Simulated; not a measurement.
# Phonons of W-Au-W stack of (100) layers

Question: is the lattice of W-Au-W stack of (100) layers stable, and if so, what are its coupling constant and resistivity?

Calculated with an electronic-structure code; DFT PBEsol, scalar-relativistic, plane waves, PAW.

**1. Starting point**

The cell holds 3 atoms: 2 W and 1 Au. Its edges and angles: a = 2.885 Å, b = 2.885 Å, c = 15.080 Å, α = 90.0°, β = 90.0°, γ = 90.0°. Vacuum lies along c.

**2. Relaxing cell and atoms**

Lattice constant and positions set the bands and the force constants, so the cell is relaxed first.

Input file input.yaml:

```yaml
crystal:
  lattice:
    - [2.885, 0.0, 0.0]
    - [0.0, 2.885, 0.0]
    - [0.0, 0.0, 15.08]
  atoms:
    - { symbol: W, position: [0.0, 0.0, 0.36472149] }
    - { symbol: Au, position: [0.5, 0.5, 0.5] }
    - { symbol: W, position: [0.0, 0.0, 0.63527851] }
  periodic: [true, true, false]
kpoints:
  mp_grid: { grid: [10, 10, 1] }
hamiltonian:
  xc: pbesol
scf:
  occupations: { method: gaussian, width: 0.1 }
output:
  forces: true
  stress: true
  eigenvalues: true
  write_density: true
  write_potential: true
  elf: true
  volumetric_format: npy
relax:
  adjacent_minimum: "off"
  f_tol: 0.005
  max_steps: 80
  cell: { stress_2d_tol: 0.02 }
```

The run is started by

```sh
> dft run input.yaml --threads 4 --pin off --max-ram 16384MiB --backend cpu --events-out ev --progress --plain --runs-dir out
```

Numbers of over 12 decimals in the logs are rounded to 6 here.

Log:

```text
Warning: crystal.periodic: the lattice vector that does not repeat stood 0.000° off the slab's normal, 15.080 Å along it as the deck builds it. The run solves the slab on a vector along the normal, 31.960 Å long, with every atom where it was (on the deck's vector they left 11.00 Å outside them, and the widest stretch free of ions among them is 2.04 Å). A fractional position that the run reports is one of the run's ce [...]
crystal.periodic: the lattice vector that does not repeat stood 0.000° off the slab's normal, 15.080 Å along it as the deck builds it. The run solves the slab on a vector along the normal, 31.960 Å long, with every atom where it was (on the deck's vector they left 11.00 Å outside them, and the widest stretch free of ions among them is 2.04 Å). A fractional position that the run reports is one of the run's cell, which [...]
Engine: dft, aarch64-unknown-linux-gnu
Pseudopotentials: kind: paw
Pseudopotential: W, paw, valence charge 14, recommended cutoff 420 eV (normal), W.paw
Pseudopotential: Au, paw, valence charge 19, recommended cutoff 420 eV (normal), Au.paw
Functional definition: PBEsol
  exchange = pbesol_x
  correlation = pbesol_c
Crystal: 3 atoms, lattice volume = 266.010 Å³
Basis set: ecut = 420 eV, 5175 PW (Γ), exchange–correlation on 40×40×432 points (8 copies of the dense FFT grid, shifted against one another)
Bands: 29, of which v1, the nominal top of the filled ones, is band 24 counted from 1 (23 counted from 0)
Symmetry: 16 space group operations
Space group: P4/mmm (ITA 123), of the structure as read, at distance tolerance 6.4e-5 Å
k-points: 21 of 100
Non-local potential: W, projectors of the file, l = 0: 3, l = 1: 2, l = 2: 2, l = 3: 1
Non-local potential: Au, projectors of the file, l = 0: 3, l = 1: 2, l = 2: 2, l = 3: 1
PAW form: soft (Blöchl's): semilocal exchange-correlation on the pseudo side does not see the compensation charge
PAW frozen core: W, regenerated for the run's functional, and the local potential with it (the file was generated under x = pbe(κ = 0.804, μ = 0.219515), c = pbe(β = 0.066725))
PAW frozen core: Au, regenerated for the run's functional, and the local potential with it (the file was generated under x = pbe(κ = 0.804, μ = 0.219515), c = pbe(β = 0.066725))
PAW one-centre angular grid: W, 590 points (default); XC on 64 Gauss nodes
PAW one-centre angular grid: Au, 590 points (default); XC on 64 Gauss nodes
Initial density: superposition of atomic densities (neutral atoms: chi_scale 0, normalization atom), corrected by the library's trained network
Initial wavefunctions: pseudopotential atomic-orbital guess
Functional: x = pbesol(κ = 0.804, μ = 0.123457), c = pbesol(β = 0.046)
SCF iter   1: F=—  HF=-33514.358730 eV  |F-HF|=—  |Δ(HF+E_count)|=         —  Δρ=3.78e-3  dr2=1.48e-1  ethr=1.77e-3  ⟨swp⟩=12.6  Hψ=4431  notcnv=0
preconditioner: auto → LDOS  [insulator: Δε(μ)=0.162 eV  Ē_g=5.118 eV  σ=0.100 eV  W_gap=0.72  n_scr=20 (ndim 8)  ℏωp=10.9 eV  f_vac=0.729  D(μ)=1.71/eV (n_scr^D=10)  ε∞_Penn≈5.6  β→1.0]
SCF iter   2: F=—  HF=-33514.358014 eV  |F-HF|=—  |Δ(HF+E_count)|=   7.16e-4  Δρ=2.49e-3  dr2=8.74e-2  ethr=3.15e-4  ⟨swp⟩=3.2  Hψ=1504  notcnv=0  defer=12
SCF iter   3: F=—  HF=-33514.345614 eV  |F-HF|=—  |Δ(HF+E_count)|=   1.24e-2  Δρ=4.23e-4  dr2=1.73e-3  ethr=1.86e-4  ⟨swp⟩=2.6  Hψ=1031  notcnv=0  defer=12
SCF iter   4: F=—  HF=-33514.345566 eV  |F-HF|=—  |Δ(HF+E_count)|=   4.78e-5  Δρ=9.12e-5  dr2=1.72e-5  ethr=3.69e-6  ⟨swp⟩=3.8  Hψ=1356  notcnv=0  defer=12
SCF iter   5: F=—  HF=-33514.345489 eV  |F-HF|=—  |Δ(HF+E_count)|=   7.70e-5  Δρ=2.72e-5  dr2=2.89e-6  ethr=3.65e-8  ⟨swp⟩=4.1  Hψ=1559  notcnv=0  defer=7
iter 6 did not close the SCF: its close was put off until two iterations running show no level that it waits for move by more than its bar (scf_convergence_deferred on its scf_iter line)
SCF iter   6: F=-33514.345491 eV  HF=-33514.345491 eV  |F-HF|=2.25e-7  |Δ(HF+E_count)|=   1.67e-6  Δρ=4.78e-6  dr2=6.94e-8  ethr=2.13e-10  ⟨swp⟩=24.3  Hψ=8225  notcnv=0
iter 7 did not close the SCF: its close was put off until two iterations running show no level that it waits for move by more than its bar (scf_convergence_deferred on its scf_iter line)
SCF iter   7: F=-33514.345491 eV  HF=-33514.345491 eV  |F-HF|=6.83e-9  |Δ(HF+E_count)|=   2.33e-7  Δρ=1.19e-6  dr2=3.56e-9  ethr=1.48e-10  ⟨swp⟩=12.6  Hψ=5517  notcnv=0
SCF iter   8: F=-33514.345491 eV  HF=-33514.345491 eV  |F-HF|=1.75e-9  |Δ(HF+E_count)|=   6.34e-9  Δρ=4.26e-7  dr2=3.38e-10  ethr=7.58e-12  ⟨swp⟩=11.6  Hψ=5123  notcnv=0
SCF 1 converged in 8 iterations: F = -33514.345491 eV  dr2 = 3.38e-10
  greatest PAW one-centre occupation: 1.001 electrons in one spin orbital (limit 2), on the Au atom at site 1 (counted from 0), in its partial waves of l = 0
relax step   1: F+E_penalty+E_count = -33514.34549098 eV  Δ(F+E_penalty+E_count) = +0.000e0 eV  max|allowed force component| = 5.213e-1 eV/Å  Δτ_max = 0.0000 Å  P = -23.202 N/m  Ω = 266.010 Å³  fix = [c, alpha, beta]  reactions: c +0.000 N/m  (8 SCF iters, dr2 threshold 1.00e-7 eV, accepted)
Crystal: 3 atoms, lattice volume = 240.708 Å³
Basis set: ecut = 420 eV, 4815 PW (Γ), exchange–correlation on 40×40×432 points (8 copies of the dense FFT grid, shifted against one another)
Initial density: handed on by an earlier stage of this run
Initial wavefunctions: those handed on with the density
iter 1 solved again at ethr=9.54e-4 eV; its pass at ethr=3.10e-3 eV (dr2=4.48e-1 eV) is discarded
SCF iter   1: F=—  HF=-33515.210276 eV  |F-HF|=—  |Δ(HF+E_count)|=         —  Δρ=8.62e-3  dr2=4.48e-1  ethr=9.54e-4  ⟨swp⟩=1.8  Hψ=5075  notcnv=0
preconditioner: auto → LDOS  [metal: Δε(μ)=0.004 eV  Ē_g=5.706 eV  σ=0.100 eV  W_gap=0.03  n_scr=20 (ndim 8)  ℏωp=11.5 eV  f_vac=0.733  D(μ)=3.78/eV (n_scr^D=16)  β→1.0]
SCF iter   2: F=—  HF=-33515.145712 eV  |F-HF|=—  |Δ(HF+E_count)|=   6.46e-2  Δρ=4.10e-3  dr2=1.27e-1  ethr=9.52e-4  ⟨swp⟩=2.9  Hψ=1076  notcnv=0
SCF iter   3: F=—  HF=-33515.139137 eV  |F-HF|=—  |Δ(HF+E_count)|=   6.58e-3  Δρ=2.39e-3  dr2=2.38e-2  ethr=2.70e-4  ⟨swp⟩=2.9  Hψ=1193  notcnv=0  defer=13
SCF iter   4: F=—  HF=-33515.134019 eV  |F-HF|=—  |Δ(HF+E_count)|=   5.12e-3  Δρ=4.53e-4  dr2=1.75e-3  ethr=5.07e-5  ⟨swp⟩=3.3  Hψ=1303  notcnv=0  defer=13
SCF iter   5: F=—  HF=-33515.133958 eV  |F-HF|=—  |Δ(HF+E_count)|=   6.16e-5  Δρ=9.25e-5  dr2=2.02e-5  ethr=3.72e-6  ⟨swp⟩=3.4  Hψ=1261  notcnv=0  defer=13
SCF iter   6: F=—  HF=-33515.133962 eV  |F-HF|=—  |Δ(HF+E_count)|=   4.42e-6  Δρ=2.41e-5  dr2=7.92e-7  ethr=4.29e-8  ⟨swp⟩=4.4  Hψ=1557  notcnv=0  defer=12
[...]
SCF iter   7: F=-33515.625502 eV  HF=-33515.625502 eV  |F-HF|=2.42e-7  |Δ(HF+E_count)|=   5.99e-6  Δρ=1.08e-5  dr2=1.52e-7  ethr=6.38e-10  ⟨swp⟩=30.6  Hψ=8559  notcnv=0
iter 8 did not close the SCF: its close was put off until two iterations running show no level that it waits for move by more than its bar (scf_convergence_deferred on its scf_iter line)
SCF iter   8: F=-33515.625502 eV  HF=-33515.625502 eV  |F-HF|=5.65e-8  |Δ(HF+E_count)|=   2.43e-7  Δρ=2.66e-6  dr2=1.14e-8  ethr=3.23e-10  ⟨swp⟩=15.4  Hψ=6734  notcnv=0
SCF iter   9: F=-33515.625502 eV  HF=-33515.625502 eV  |F-HF|=6.58e-9  |Δ(HF+E_count)|=   5.50e-8  Δρ=6.34e-7  dr2=5.87e-10  ethr=2.42e-11  ⟨swp⟩=13.4  Hψ=5686  notcnv=0
SCF 3 converged in 9 iterations: F = -33515.625502 eV  dr2 = 5.87e-10
relax step   3: F+E_penalty+E_count = -33515.62550243 eV  Δ(F+E_penalty+E_count) = -4.915e-1 eV  max|allowed force component| = 7.061e-1 eV/Å  Δτ_max = 0.1862 Å  P = +4.132 N/m  Ω = 216.661 Å³  energy of the carried Pulay correction = +2.725e-3 eV  fix = [c, alpha, beta]  reactions: c +0.000 N/m  (9 SCF iters, dr2 threshold 3.00e-7 eV, accepted)
[...]
relax step   4: F+E_penalty+E_count = -33515.68813588 eV  Δ(F+E_penalty+E_count) = -6.263e-2 eV  max|allowed force component| = 6.839e-2 eV/Å  Δτ_max = 0.0833 Å  P = +0.351 N/m  Ω = 216.612 Å³  energy of the carried Pulay correction = +2.728e-3 eV  fix = [c, alpha, beta]  reactions: c +0.000 N/m  (6 SCF iters, dr2 threshold 3.00e-7 eV, accepted)
[...]
relax step   5: F+E_penalty+E_count = -33515.68881306 eV  Δ(F+E_penalty+E_count) = -6.772e-4 eV  max|allowed force component| = 6.920e-3 eV/Å  Δτ_max = 0.0094 Å  P = +0.094 N/m  Ω = 216.522 Å³  energy of the carried Pulay correction = +2.734e-3 eV  fix = [c, alpha, beta]  reactions: c +0.000 N/m  (5 SCF iters, dr2 threshold 2.92e-7 eV, accepted)
[...]
relax step   6: F+E_penalty+E_count = -33515.68881721 eV  Δ(F+E_penalty+E_count) = -4.152e-6 eV  max|allowed force component| = 9.776e-4 eV/Å  Δτ_max = 0.0007 Å  P = -0.033 N/m  Ω = 216.605 Å³  energy of the carried Pulay correction = +2.728e-3 eV  fix = [c, alpha, beta]  reactions: c +0.000 N/m  (5 SCF iters, dr2 threshold 1.12e-8 eV, accepted)
[...]
relax step   7: F+E_penalty+E_count = -33515.68881972 eV  Δ(F+E_penalty+E_count) = -2.505e-6 eV  max|allowed force component| = 5.091e-5 eV/Å  Δτ_max = 0.0000 Å  P = -0.000 N/m  Ω = 216.578 Å³  energy of the carried Pulay correction = +2.730e-3 eV  fix = [c, alpha, beta]  reactions: c +0.000 N/m  (4 SCF iters, dr2 threshold 1.36e-9 eV, accepted)
Basis set: ecut = 420 eV, 4255 PW (Γ), exchange–correlation on 36×36×432 points (8 copies of the dense FFT grid, shifted against one another)
Initial wavefunctions: pseudopotential atomic-orbital guess (no wavefunctions were taken with the density)
iter 1 solved again at ethr=2.22e-7 eV; its pass at ethr=3.10e-3 eV (dr2=1.04e-4 eV) is discarded
SCF iter   1: F=—  HF=-33515.686390 eV  |F-HF|=—  |Δ(HF+E_count)|=         —  Δρ=1.89e-4  dr2=1.06e-5  ethr=2.22e-7  ⟨swp⟩=7.4  Hψ=7808  notcnv=0
SCF iter   2: F=—  HF=-33515.686345 eV  |F-HF|=—  |Δ(HF+E_count)|=   4.47e-5  Δρ=2.87e-5  dr2=1.05e-6  ethr=2.25e-8  ⟨swp⟩=3.0  Hψ=1337  notcnv=0
SCF iter   3: F=—  HF=-33515.686532 eV  |F-HF|=—  |Δ(HF+E_count)|=   1.86e-4  Δρ=1.34e-5  dr2=4.62e-7  ethr=2.23e-9  ⟨swp⟩=4.0  Hψ=1599  notcnv=0
SCF iter   4: F=—  HF=-33515.686531 eV  |F-HF|=—  |Δ(HF+E_count)|=   4.96e-8  Δρ=3.92e-6  dr2=2.72e-8  ethr=9.84e-10  ⟨swp⟩=3.9  Hψ=1434  notcnv=0
SCF iter   5: F=—  HF=-33515.686531 eV  |F-HF|=—  |Δ(HF+E_count)|=   7.46e-9  Δρ=5.31e-7  dr2=9.64e-10  ethr=5.79e-11  ⟨swp⟩=3.4  Hψ=1387  notcnv=0
SCF iter   6: F=—  HF=-33515.686531 eV  |F-HF|=—  |Δ(HF+E_count)|=   4.51e-9  Δρ=1.58e-7  dr2=6.61e-11  ethr=2.05e-12  ⟨swp⟩=4.6  Hψ=1565  notcnv=0
SCF iter   7: F=—  HF=-33515.686531 eV  |F-HF|=—  |Δ(HF+E_count)|=  7.28e-10  Δρ=3.97e-8  dr2=4.75e-12  ethr=1.00e-12  ⟨swp⟩=1.8  Hψ=751  notcnv=0
SCF iter   8: F=—  HF=-33515.686531 eV  |F-HF|=—  |Δ(HF+E_count)|=  2.04e-10  Δρ=3.67e-8  dr2=2.67e-12  ethr=1.00e-12  ⟨swp⟩=16.3  Hψ=4954  notcnv=0
SCF iter   9: F=-33515.686531 eV  HF=-33515.686531 eV  |F-HF|=3.64e-11  |Δ(HF+E_count)|=  1.46e-11  Δρ=1.50e-8  dr2=4.40e-13  ethr=1.00e-12  ⟨swp⟩=8.2  Hψ=3065  notcnv=0
SCF 8 converged in 9 iterations: F = -33515.686531 eV  dr2 = 4.40e-13
relax step   8: F+E_penalty+E_count = -33515.68653147 eV  Δ(F+E_penalty+E_count) = +2.288e-3 eV  max|allowed force component| = 2.796e-4 eV/Å  Δτ_max = 0.0000 Å  P = -0.010 N/m  Ω = 216.578 Å³  fix = [c, alpha, beta]  reactions: c +0.000 N/m  stress off target by 1.01e-2 N/m on what of the cell is left free  SCF on the basis re-selected at this cell (its energy is not comparable with the rows above)  (9 SCF iters)
basis re-selected at this cell: Δ(F+E_penalty+E_count) = +2.288e-3 eV, ΔP = -0.010 N/m vs the last step (what re-selecting the basis moved, of the pressure what is left beyond the Pulay correction that the steps carried, after the strain that the cell walked since its last selection, with what the two solves' SCF thresholds leave and, on support functions, any second-order correction that the steps lacked; it is no measure of the basis error at this ecutwfc). The dense FFT grid was sized anew with the basis: this SCF ran on 18×18×216 points, the steps before it on 20×20×216, so part of this shift can come from that change (see relax.cell in the input reference). [rest of the remark cut]
SCF converged after 9 iterations
Free energy (F): -33515.686531 eV
Harris-Foulkes:  -33515.686531 eV  (|F-HF|=3.64e-11)
Internal energy: -33515.676077 eV  (E = F + TS)
E sigma→0 (E₀):  -33515.681304 eV
Entropy (-TS):   -0.010454 eV (-3.485 meV/atom)
Fermi energy:    -5.540841 eV
--- Per-component energies (eV) ---
  E_band       = -1665.782315
  E_kinetic    = 1502.548049
  E_local      = -177411.688376  (includes V_loc(G=0)·N_el)
  E_nonlocal   = 86.141504
  E_hartree    = 87761.213791
  E_xc         = -754.317735
  E_vxc        = -748.526371  (∫ρ·V_xc dr)
  E_paw        = -26437.388723  (= ΣΔE_a)
  E_vpaw       = -616.686094  (= ΣTr[D̂ρ^β])
  E_aug_tail   = 0.001301  (compensation charges beyond the density's cutoff)
  E_ewald      = 81737.061048
  E_core_change = 0.753063  (= ΣΔE_core)
  E_smearing   = -0.010454  (= −TS)
  E_closure    = -0.000000  (closes the sum)
  Σ components = -33515.686531   (vs F -33515.686531, Δ=0.00e0)
--- Forces (eV/Å), atoms counted from 1 ---
  atom   1  W      0.00000000     0.00000000    -0.00027956
  atom   2  Au     0.00000000     0.00000000     0.00000000
  atom   3  W      0.00000000     0.00000000     0.00027956
  max |Σ_I F_I| component: 1.12e-24 eV/Å
--- 2D stress c σ (N/m, compression-positive) ---
       -0.010110      -0.000000       0.000000
       -0.000000      -0.010110      -0.000000
        0.000000       0.000000       0.000000
  P = ½ c Tr σ = -0.0101 N/m
--- Band table (eV; the first three rows and the last of 21) ---
  k-point 0: bands = [... 20 lower, -9.2612, -8.1817, -7.6700, -6.3070, -5.4610, -2.8783, -2.8783, -2.3460, ... 1 higher]
  k-point 1: bands = [... 20 lower, -8.8752, -8.4080, -7.2642, -6.3365, -5.8247, -3.0730, -2.7786, -2.3230, ... 1 higher]
  k-point 2: bands = [... 20 lower, -8.3289, -7.6924, -6.8973, -6.3767, -6.1668, -3.2682, -2.5450, -2.2771, ... 1 higher]
  k-point 20: bands = [... 20 lower, -6.6398, -5.8862, -5.8862, -4.2625, -3.3416, -0.8904, -0.8904, 1.9804, ... 1 higher]
--- Relaxed structure (7 steps of the walk, 7 accepted, 1 SCFs on fresh bases) ---
  F+E_penalty+E_count = -33515.68653147 eV   max|allowed force component| = 2.796e-4 eV/Å   (the final SCF, on the basis selected at the relaxed cell)
  cell:  # Å, volume = 216.5780 Å³
    - [2.603178, 0, 0.0]
    - [0, 2.603178, 0.0]
    - [0.0, 0.0, 31.9599997232]
  atoms:
    - { symbol: W, position: [0, 0, 0.165110] }
    - { symbol: Au, position: [0.5, 0.5, 0.235920] }
    - { symbol: W, position: [0, 0, 0.306730] }
```

The job ended after 34 s (4 threads of Arm Neoverse V1, shared host; peak memory 0.63 GiB).

Relaxation path:

| step | energy less that of the first step (eV) | largest force component (eV/Å) | volume (Å³) |
| --- | --- | --- | --- |
| 1 | 0.0000 | 0.5213 | 266.01 |
| 2 | -0.7885 | 1.1433 | 240.71 |
| 3 | -1.2800 | 0.7061 | 216.66 |
| 4 | -1.3426 | 0.0684 | 216.61 |
| 5 | -1.3433 | 0.0069 | 216.52 |
| 6 | -1.3433 | 0.0010 | 216.60 |
| 7 | -1.3433 | 0.0001 | 216.58 |
| 8* | -1.3410 | 0.0003 | 216.58 |

Relaxation steps marked * repeat the geometry before them on a plane-wave basis chosen anew for their cell, so energy and pressure can jump there.

Forces are held to the 16 operations that the run works with; a distortion that breaks them can't arise in this run.

| cell as run | before | after | change |
| --- | --- | --- | --- |
| a (Å) | 2.885 | 2.603 | -9.8 % |
| b (Å) | 2.885 | 2.603 | -9.8 % |

The atoms that moved most (Å, along periodic axes as changes of fractional coordinates times the final cell, across vacuum about the mean position):

| atom | dx | dy | dz | length |
| --- | --- | --- | --- | --- |
| W1 | 0.000 | 0.000 | -0.223 | 0.223 |
| W3 | 0.000 | 0.000 | 0.223 | 0.223 |

The relaxed structure:

```xyz
3
Lattice="2.6032 0.0000 0.0000 0.0000 2.6032 0.0000 0.0000 0.0000 31.9600" Properties=species:S:1:pos:R:3
W     0.0000    0.0000    5.2769
Au    1.3016    1.3016    7.5400
W     0.0000    0.0000    9.8031
```

This step gave:

```yaml
metallic_on_mesh: yes
gap_on_the_k_mesh: 0 eV
```

Electrostatic potential energy in the ca plane at fractional y = 1.000, with atoms of W within 0.2 Å of it. With pseudopotentials it is smooth inside the atoms' cores, unlike the true potential.

Ten even steps from '0' (-70 eV) to '9' (0 eV), each cell a mean:
```
99999999999851002789999873001589999999999999
99999999999873225899999985213689999999999999
99999999999987567899889987657899999999999999
99999999999998888999889998888999999999999999
99999999999988778999889998778899999999999999
99999999999975346899999986435799999999999999
99999999999852003789999973002589999999999999
99999999999840002689999862000489999999999999
```
Columns run along c (16.0 Å, from fractional 0.00 to 0.50 of the cell; values clipped at the 3rd and 97th percentile), rows up along a (2.6 Å). Atoms in or near the plane, at fractional coordinates: W at (0.17, 0.00), W at (0.31, 0.00).

Valence density in the ca plane at fractional y = 1.000, with atoms of W within 0.2 Å of it. It is the smooth field of the valence electrons, not physical close to the nuclei.

Ten even steps from '0' (0.0 e/Å³) to '9' (5.0 e/Å³), each cell a mean:
```
00000000000028995100000015998200000000000000
00000000000014762000000002674100000000000000
00000000000001221000000001221000000000000000
00000000000000110000000000110000000000000000
00000000000001110000000000111000000000000000
00000000000002541000000001453100000000000000
00000000000026994100000014897200000000000000
00000000000038896100000016989300000000000000
```
Columns run along c (16.0 Å, from fractional 0.00 to 0.50 of the cell), rows up along a (2.6 Å). Atoms in or near the plane, at fractional coordinates: W at (0.17, 0.00), W at (0.31, 0.00).

ELF in the ca plane at fractional y = 1.000, with atoms of W within 0.2 Å of it. It is the smooth field of the valence electrons, not physical close to the nuclei.

Ten even steps from '0' (0.00) to '9' (0.69), each cell a mean:
```
00000000111169579322222238759621110000000000
00000000122248996333333336998422211000000000
00000001234445764343333434675444321000000000
00000001346766555543333445556676531000000000
00000001245555554443333444555555421000000000
00000001233337985333333335897333321000000000
00000000122159898333223337989521210000000000
00000000111179249422222239519721110000000000
```
Columns run along c (16.0 Å, from fractional 0.00 to 0.50 of the cell), rows up along a (2.6 Å). Atoms in or near the plane, at fractional coordinates: W at (0.17, 0.00), W at (0.31, 0.00).

The relaxation ends with a largest force component of 2.8e-4 eV/Å.

[end of part 1 of 3]

[Logs are printed without paths, hosts, clocks, repeated set-up lines and the standing remarks that a program may print on its own settings, such as how far it seeks lower states.]

[Hosts, paths, dates, database ids (printed as entryN), source tags and the programs' standing remarks are cut or masked in the printed files.]
